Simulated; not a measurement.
# B on Cu(100): change of the work function, part 4 of 5

Wanted: Δφ(θ) for B/Cu(100), starting from the top site.

unnamed code; plane-wave DFT, PBE-D3(BJ), unnamed-code PAW (the session's first sound run).

So far, work function, upper face (eV): step 2 (the clean slab, PBE D3(BJ)) 4.56; step 3 (the covered slab, k-mesh 6×6×1, coverage 0.25 ML, PBE D3(BJ)) 5.09; step 4 (the covered slab, k-mesh 6×6×1, coverage 0.5 ML, PBE D3(BJ)) 5.33; step 5 (the covered slab, k-mesh 12×12×1, coverage 1 ML, PBE D3(BJ)) 5.72; step 7 (the 0.25 ML cell at another level of theory, cutoff 420 eV, functional revpbe) 4.99.

## Step 8: The 0.25 ML cell at another level of theory, cutoff 1350 eV, functional PBE

This step: plane-wave DFT, PBE, JTH PAW (unnamed code).

The geometry is kept and the functional is PBE; other changes against the main runs: JTH PAW files, cutoff 420 → 1350 and no dispersion term, which doesn't act on the electrons.

Contents of input.yaml:

```yaml
crystal:
  lattice:
    - [5.1053109602, 0.0, 0.0]
    - [0.0, 5.1053109602, 0.0]
    - [0.0, 0.0, 25.4862627241]
  atoms:
    - { symbol: Cu, position: [0.25, 0.25, 0.3531314143] }
    - { symbol: Cu, position: [0.0, 0.0, 0.4239538813] }
    - { symbol: Cu, position: [0.2532257555, 0.2532257555, 0.4934751462] }
    - { symbol: Cu, position: [0.0, 0.0, 0.5563535151] }
    - { symbol: Cu, position: [0.25, 0.75, 0.3531314143] }
    - { symbol: Cu, position: [0.0, 0.5, 0.4239538813] }
    - { symbol: Cu, position: [0.2532257555, 0.7467742445, 0.4934751462] }
    - { symbol: Cu, position: [0.0, 0.5, 0.5661480712] }
    - { symbol: Cu, position: [0.75, 0.25, 0.3531314143] }
    - { symbol: Cu, position: [0.5, 0.0, 0.4239538813] }
    - { symbol: Cu, position: [0.7467742445, 0.2532257555, 0.4934751462] }
    - { symbol: Cu, position: [0.5, 0.0, 0.5661480712] }
    - { symbol: Cu, position: [0.75, 0.75, 0.3531314143] }
    - { symbol: Cu, position: [0.5, 0.5, 0.4239538813] }
    - { symbol: Cu, position: [0.7467742445, 0.7467742445, 0.4934751462] }
    - { symbol: Cu, position: [0.5, 0.5, 0.5626088898] }
    - { symbol: B, position: [0.0, 0.0, 0.6276474775] }
kpoints:
  mp_grid: { grid: [6, 6, 1] }
hamiltonian:
  xc: pbe
  pseudopotentials: { kind: paw, source: jth }
scf:
  occupations: { method: fermi_dirac, width: 0.1 }
  convergence: { dr2_threshold: 1.0e-08 }
efield:
  axis: 3
  dipole_correction: true
  ramp_position: 0.97
  ramp_width: 0.06
output:
  write_potential: true
  write_density: true
  volumetric_format: npy
```

Launch:

```sh
> dft run input.yaml --threads 4 --pin off --max-ram 12288MiB --backend cpu --events-out ev --progress --plain --runs-dir out
```

Numbers of over 12 decimals in the logs are rounded to 6 here.

Log:

```text
Warning: <dir> the checks of this Cu dataset prove no rule for summing its radial tables, as where they were carried onto another mesh than they were made on, and Gregory's rule is taken, under which a leading mesh point left out moves its sums only by what lay on the interval it spanned. That does not make them correct, and they differ from Quantum ESPRESSO's on this file; a re-export a fraction of a mesh step off can move them. hamiltonian.pseudopotentials.radial_quadrature: simpson_from_first_knot sums it by `pw.x`'s rule; on a PAW file no value gives `pw.x`'s numbers. What more to know: hamiltonian.pseudopotentials.radial_quadrature, in the input reference
Warning: <dir> the checks of this B dataset prove no rule for summing its radial tables, as where they were carried onto another mesh than they were made on, and Gregory's rule is taken, under which a leading mesh point left out moves its sums only by what lay on the interval it spanned. That does not make them correct, and they differ from Quantum ESPRESSO's on this file; a re-export a fraction of a mesh step off can move them. hamiltonian.pseudopotentials.radial_quadrature: simpson_from_first_knot sums it by `pw.x`'s rule; on a PAW file no value gives `pw.x`'s numbers. What more to know: hamiltonian.pseudopotentials.radial_quadrature, in the input reference
[...]
Crystal: 17 atoms, lattice volume = 664.279 Å³
Basis set: ecut = 1350 eV, 74797 PW (Γ)
Bands: 185, of which v1, the nominal top of the filled ones, is band 154 counted from 1 (153 counted from 0)
Symmetry: 8 space group operations
[...]
k-points: 10 of 36
[...]
SCF iter   1: F=—  HF=-106152.385114 eV  |F-HF|=—  |Δ(HF+E_count)|=         —  Δρ=9.96e-2  dr2=6.43e1  ethr=3.10e-3  p=0.000 e·Å  D=6.76e-9 V/Å  ΔV_dip=-0.00 eV  dr2_dipole=2.45e0  V_vac-E_F(+/−)=4.52/4.52 eV  ⟨swp⟩=16.0  Hψ=11047  notcnv=0  defer=154
[...]
SCF iter  16: F=-106138.932093 eV  HF=-106138.932093 eV  |F-HF|=2.43e-9  |Δ(HF+E_count)|=   3.01e-9  Δρ=1.17e-6  dr2=9.01e-9  ethr=3.26e-12  p=-0.087 e·Å  D=-2.37e-2 V/Å  ΔV_dip=0.60 eV  dr2_dipole=5.25e-11  V_vac-E_F(+/−)=5.09/4.48 eV  ⟨swp⟩=26.2  Hψ=9874  notcnv=0
SCF 1 converged in 16 iterations: F = -106138.932093 eV  dr2 = 9.01e-9
[...]
SCF converged after 16 iterations
Free energy (F): -106138.932093 eV
[...]
Internal energy: -106138.725541 eV  (E = F + TS)
E sigma→0 (E₀):  -106138.828817 eV
Entropy (-TS):   -0.206551 eV (-12.150 meV/atom)
Fermi energy:    2.418284 eV
Dipole field:    D = -0.023663 V/Å  (p = -0.086868 e·Å, saw-weighted, corrected)
Work function:   Φ+ = 5.0868 eV   Φ− = 4.4837 eV
[...]
--- Band table (eV; the first three rows and the last of 10) ---
  k-point 0: bands = [... 150 lower, 1.8297, 2.0723, 2.1305, 2.1305, 2.3682, 2.3730, 2.4317, 3.4958, ... 27 higher]
  k-point 1: bands = [... 150 lower, 2.0282, 2.1098, 2.2604, 2.2982, 2.6265, 2.6506, 3.5204, 3.7189, ... 27 higher]
  k-point 2: bands = [... 150 lower, 1.8258, 2.3850, 2.5644, 2.8570, 2.9315, 3.3753, 3.4810, 3.6924, ... 27 higher]
  k-point 9: bands = [... 150 lower, 1.1968, 1.2317, 1.5001, 2.4384, 2.4384, 2.5087, 2.6970, 4.0722, ... 27 higher]
```

The job ended after 6.1 min (4 threads of Arm Neoverse V2, shared host; peak memory 9.7 GiB; 24 min of CPU time).

This step gave:

```yaml
energy_at_zero_smearing: -106138.8288 eV
work_function_upper_face: 5.087 eV
work_function_lower_face: 4.484 eV
dipole_along_the_normal: -0.08687 e·Å
step_between_the_vacuum_levels: 0.6031 eV
```

The work function comes to 5.09 eV, +0.00 eV from the first level.

## Step 9: The 0.25 ML cell at another level of theory, cutoff 420 eV, functional RPBE

This step: plane-wave DFT, RPBE, unnamed-code PAW (unnamed code).

The geometry is kept and the functional is RPBE; other changes against the main runs: no dispersion term, which doesn't act on the electrons.

input.yaml, as its differences from that of step 8:

```diff
@@ -26,4 +26,3 @@
 hamiltonian:
-  xc: pbe
-  pseudopotentials: { kind: paw, source: jth }
+  xc: rpbe
 scf:
```

Log:

```text
[...]
Crystal: 17 atoms, lattice volume = 664.279 Å³
Basis set: ecut = 420 eV, 12965 PW (Γ)
Bands: 185, of which v1, the nominal top of the filled ones, is band 154 counted from 1 (153 counted from 0)
Symmetry: 8 space group operations
[...]
k-points: 10 of 36
[...]
k-point 0: bands = [... 150 lower, 1.1083, 1.3530, 1.4089, 1.4089, 1.6480, 1.6526, 1.7103, 2.7865, ... 27 higher]
  k-point 1: bands = [... 150 lower, 1.3074, 1.3907, 1.5434, 1.5775, 1.9051, 1.9292, 2.8020, 3.0080, ... 27 higher]
  k-point 2: bands = [... 150 lower, 1.1063, 1.6645, 1.8457, 2.1375, 2.2123, 2.6581, 2.7692, 2.9817, ... 27 higher]
  k-point 9: bands = [... 150 lower, 0.4760, 0.5104, 0.7701, 1.7236, 1.7236, 1.7843, 1.9824, 3.3577, ... 27 higher]
[key lines of the parts left out:]
SCF converged after 13 iterations
Free energy (F): -106235.302945 eV
Fermi energy:    1.699969 eV
Dipole field:    D = -0.026590 V/Å  (p = -0.097612 e·Å, saw-weighted, corrected)
Work function:   Φ+ = 4.9825 eV   Φ− = 4.3049 eV
```

Wall time 69 s (4 threads); peak memory 2.9 GiB.

The work function comes to 4.98 eV, -0.10 eV from the first level.

## Step 10: Comparing the runs

Times are for 4 threads of Arm Neoverse V2, shared host. Results by setting:

```tsv
no.	functional	work function, upper face (eV)	dipole along the normal (e·Å)	time	memory (GiB)
1	revpbe	4.986	-0.09475	70 s	2.9
2	pbe	5.087	-0.08687	6.1 min	9.7
3	rpbe	4.983	-0.09761	69 s	2.9
```

## Step 11: A changed input: kpoints.mp_grid.grid = [18, 18, 1]

This step: plane-wave DFT, PBE-D3(BJ), unnamed-code PAW (unnamed code).

System of this step: Cu4B (B/Cu(100)). The cell holds 5 atoms: 4 Cu and 1 B. Cell: a = 2.553 Å, b = 2.553 Å, c = 25.486 Å, α = 90.0°, β = 90.0°, γ = 90.0°. Vacuum lies along c.

A run with a changed input: it repeats the earlier run at 1 ML with kpoints.mp_grid.grid from [12, 12, 1] to [18, 18, 1].

input.yaml, the sections that differ from step 9:

```yaml
crystal:
  lattice:
    - [2.5526554801, 0.0, 0.0]
    - [0.0, 2.5526554801, 0.0]
    - [0.0, 0.0, 25.4862627241]
  atoms:
    - { symbol: Cu, position: [0.5, 0.5, 0.3531314143] }
    - { symbol: Cu, position: [0.0, 0.0, 0.4239538813] }
    - { symbol: Cu, position: [0.5, 0.5, 0.4938457044] }
    - { symbol: Cu, position: [0.0, 0.0, 0.5621170463] }
    - { symbol: B, position: [0.0, 0.0, 0.6468685857] }
kpoints:
  mp_grid: { grid: [18, 18, 1] }
hamiltonian:
  xc: pbe
  dispersion: d3bj
relax:
  f_tol: 0.02
  max_steps: 60
  constraints: [{ sites: [0, 1] }]
output:
  bader: true
  write_potential: true
  write_density: true
  volumetric_format: npy
# scf, efield: as in step 9
```

Log:

```text
[...]
Crystal: 5 atoms, lattice volume = 166.070 Å³
Basis set: ecut = 420 eV, 3257 PW (Γ), exchange–correlation on 36×36×360 points (8 copies of the dense FFT grid, shifted against one another)
Bands: 48, of which v1, the nominal top of the filled ones, is band 40 counted from 1 (39 counted from 0)
Symmetry: 8 space group operations
[...]
k-points: 55 of 324
[...]
SCF iter   1: F=—  HF=-26654.543934 eV  |F-HF|=—  |Δ(HF+E_count)|=         —  Δρ=2.86e-3  dr2=1.90e-1  ethr=1.77e-3  p=-0.042 e·Å  D=-4.56e-2 V/Å  ΔV_dip=1.16 eV  dr2_dipole=7.64e-2  V_vac-E_F(+/−)=5.52/4.36 eV  ⟨swp⟩=9.0  Hψ=11782  notcnv=0  defer=14
[...]
SCF iter  11: F=-26654.546484 eV  HF=-26654.546484 eV  |F-HF|=1.35e-8  |Δ(HF+E_count)|=   3.09e-8  Δρ=7.63e-7  dr2=1.59e-9  ethr=1.27e-11  p=-0.038 e·Å  D=-4.15e-2 V/Å  ΔV_dip=1.06 eV  dr2_dipole=3.97e-10  V_vac-E_F(+/−)=5.63/4.57 eV  ⟨swp⟩=9.0  Hψ=16544  notcnv=0
SCF 1 converged in 11 iterations: F = -26654.546484 eV  dr2 = 1.59e-9
[...]
relax step   1: F+E_penalty+E_count = -26654.54648390 eV  Δ(F+E_penalty+E_count) = +0.000e0 eV  max|allowed force component| = 1.054e0 eV/Å  Δτ_max = 0.0000 Å  (11 SCF iters, accepted)
[...]
SCF iter  11: F=-26654.610090 eV  HF=-26654.610090 eV  |F-HF|=6.47e-8  |Δ(HF+E_count)|=   2.22e-8  Δρ=1.45e-6  dr2=3.34e-9  ethr=1.27e-11  p=-0.040 e·Å  D=-4.31e-2 V/Å  ΔV_dip=1.10 eV  dr2_dipole=5.73e-14  V_vac-E_F(+/−)=5.67/4.57 eV  ⟨swp⟩=8.0  Hψ=18146  notcnv=0
SCF 2 converged in 11 iterations: F = -26654.610090 eV  dr2 = 3.34e-9
relax step   2: F+E_penalty+E_count = -26654.61009006 eV  Δ(F+E_penalty+E_count) = -6.361e-2 eV  max|allowed force component| = 7.654e-1 eV/Å  Δτ_max = 0.0663 Å  (11 SCF iters, accepted)
SCF iter   1: F=—  HF=-26654.658973 eV  |F-HF|=—  |Δ(HF+E_count)|=         —  Δρ=8.53e-3  dr2=1.63e-1  ethr=1.57e-3  p=-0.040 e·Å  D=-4.31e-2 V/Å  ΔV_dip=1.10 eV  dr2_dipole=1.62e-2  V_vac-E_F(+/−)=5.69/4.59 eV  ⟨swp⟩=4.5  Hψ=6223  notcnv=0  defer=86
[...]
SCF iter  13: F=-26654.639770 eV  HF=-26654.639770 eV  |F-HF|=4.61e-9  |Δ(HF+E_count)|=   2.84e-8  Δρ=6.75e-7  dr2=6.28e-10  ethr=1.27e-11  p=-0.042 e·Å  D=-4.54e-2 V/Å  ΔV_dip=1.16 eV  dr2_dipole=4.36e-11  V_vac-E_F(+/−)=5.74/4.58 eV  ⟨swp⟩=8.7  Hψ=16257  notcnv=0
SCF 3 converged in 13 iterations: F = -26654.639770 eV  dr2 = 6.28e-10
relax step   3: F+E_penalty+E_count = -26654.63976984 eV  Δ(F+E_penalty+E_count) = -2.968e-2 eV  max|allowed force component| = 5.005e-1 eV/Å  Δτ_max = 0.1417 Å  (13 SCF iters, accepted)
[...]
relax step   4: F+E_penalty+E_count = -26654.65163414 eV  Δ(F+E_penalty+E_count) = -1.186e-2 eV  max|allowed force component| = 1.569e-1 eV/Å  Δτ_max = 0.0871 Å  (11 SCF iters, accepted)
SCF iter   1: F=—  HF=-26654.654768 eV  |F-HF|=—  |Δ(HF+E_count)|=         —  Δρ=1.41e-3  dr2=2.26e-3  ethr=3.82e-5  p=-0.042 e·Å  D=-4.52e-2 V/Å  ΔV_dip=1.15 eV  dr2_dipole=1.54e-7  V_vac-E_F(+/−)=5.73/4.58 eV  ⟨swp⟩=3.0  Hψ=5597  notcnv=0  defer=85
[...]
SCF iter   9: F=-26654.653833 eV  HF=-26654.653833 eV  |F-HF|=1.77e-8  |Δ(HF+E_count)|=   1.47e-7  Δρ=2.17e-6  dr2=9.65e-9  ethr=1.27e-11  p=-0.041 e·Å  D=-4.51e-2 V/Å  ΔV_dip=1.15 eV  dr2_dipole=2.50e-10  V_vac-E_F(+/−)=5.73/4.58 eV  ⟨swp⟩=8.2  Hψ=18672  notcnv=0
SCF 5 converged in 9 iterations: F = -26654.653833 eV  dr2 = 9.65e-9
relax step   5: F+E_penalty+E_count = -26654.65383343 eV  Δ(F+E_penalty+E_count) = -2.199e-3 eV  max|allowed force component| = 1.348e-2 eV/Å  Δτ_max = 0.0275 Å  (9 SCF iters, accepted)
[...]
SCF converged after 9 iterations
Free energy (F): -26654.653833 eV
[...]
Internal energy: -26654.590807 eV  (E = F + TS)
E sigma→0 (E₀):  -26654.622320 eV
Entropy (-TS):   -0.063027 eV (-12.605 meV/atom)
Fermi energy:    1.831299 eV
Dipole field:    D = -0.045115 V/Å  (p = -0.041405 e·Å, saw-weighted, corrected)
Work function:   Φ+ = 5.7273 eV   Φ− = 4.5775 eV
[...]
--- Forces (eV/Å), atoms counted from 1 ---
  atom   1  Cu     0.00000000     0.00000000     0.26262644
  atom   2  Cu     0.00000000     0.00000000    -0.26821213
  atom   3  Cu     0.00000000     0.00000000     0.01347961
  atom   4  Cu    -0.00000000     0.00000000    -0.01310089
  atom   5  B      0.00000000     0.00000000     0.00521874
  max |Σ_I F_I| component: 1.18e-5 eV/Å
--- Band table (eV; the first three rows and the last of 55) ---
  k-point 0: bands = [... 36 lower, 0.0235, 0.3158, 0.3158, 0.3921, 0.7075, 2.5504, 6.2408, 7.0575, ... 4 higher]
  k-point 1: bands = [... 36 lower, 0.0044, 0.2380, 0.3141, 0.3837, 0.8395, 2.7029, 6.3109, 7.1244, ... 4 higher]
  k-point 2: bands = [... 36 lower, -0.0255, 0.1000, 0.2941, 0.3715, 1.1495, 3.1005, 6.5200, 7.1244, ... 4 higher]
  k-point 54: bands = [... 36 lower, 1.9203, 1.9203, 2.0158, 4.3545, 4.3545, 5.4559, 6.6927, 6.6927, ... 4 higher]
--- Relaxed structure (5 steps of the walk, 5 accepted, 0 SCFs on fresh bases) ---
  F+E_penalty+E_count = -26654.65383343 eV   max|allowed force component| = 1.348e-2 eV/Å
  atoms:
    - { symbol: Cu, position: [0.5, 0.5, 0.353131] }
    - { symbol: Cu, position: [0.0, 0.0, 0.423954] }
    - { symbol: Cu, position: [0.5, 0.5, 0.493398] }
    - { symbol: Cu, position: [0, 0.0, 0.564143] }
    - { symbol: B, position: [0, 0.0, 0.641046] }
--- Bader charges: 5 sites ---
  site symbol  charge [e]  shift [e]
     0     Cu     -0.0206     0.0002
     1     Cu      0.0188     0.0001
     2     Cu     -0.0189     0.0000
     3     Cu      0.0084     0.0020
     4      B      0.0124     0.0020
  estimated error of the sums over rays = 3.9e-4 e
```

Elapsed: 80 s, on 4 threads; peak memory 0.64 GiB; 5.3 min of CPU time.

The steps of the relaxation:

```tsv
step	energy less that of the first step (eV)	largest force component (eV/Å)
1	0.0000	1.0543
2	-0.0636	0.7654
3	-0.0933	0.5005
4	-0.1052	0.1569
5	-0.1073	0.0135
```

The run keeps the 8 symmetry operations that it works with, so distortions that break them were not tested.

The atoms that moved most (Å):

```tsv
atom	dx	dy	dz	length
B5	0.000	0.000	-0.148	0.148
Cu4	0.000	0.000	0.052	0.052
Cu3	0.000	0.000	-0.011	0.011
```

The relaxed structure:

```
Cu B
1.0
     2.55266    0.00000    0.00000
     0.00000    2.55266    0.00000
     0.00000    0.00000   25.48626
Cu B
4 1
Direct
  0.50000 0.50000 0.35313
  0.00000 0.00000 0.42395
  0.50000 0.50000 0.49340
  0.00000 0.00000 0.56414
  0.00000 0.00000 0.64105
```

Numbers from this step:

```yaml
energy_at_zero_smearing: -26654.6223 eV
work_function_upper_face: 5.727 eV
work_function_lower_face: 4.577 eV
dipole_along_the_normal: -0.04140 e·Å
step_between_the_vacuum_levels: 1.150 eV
```

```tsv
quantity	this run	earlier run	difference
work function, upper face (eV)	5.727	5.721	0.0067
work function, lower face (eV)	4.577	4.591	-0.013
dipole along the normal (e·Å)	-0.04140	-0.04068	-7.2e-4
```

What moves beyond 0.01 in its unit (for the dipole 0.5 % and 5e-5 e·Å): dipole along the normal (-0.000721 e·Å) and work function, lower face (-0.0133 eV).

(Continued in part 5 of 5.)

[Logs are printed without paths, hosts, clocks, repeated set-up lines and the standing remarks that a program may print on its own settings, such as how far it seeks lower states.]

[Hosts, paths, dates, database ids (printed as entryN), source tags and the programs' standing remarks are cut or masked in the printed files.]

[Maps of the electrostatic potential energy from the unnamed code leave out the sawtooth potential of an applied field or a dipole correction, so their vacuum need not be flat; planar profiles and work functions include it.]
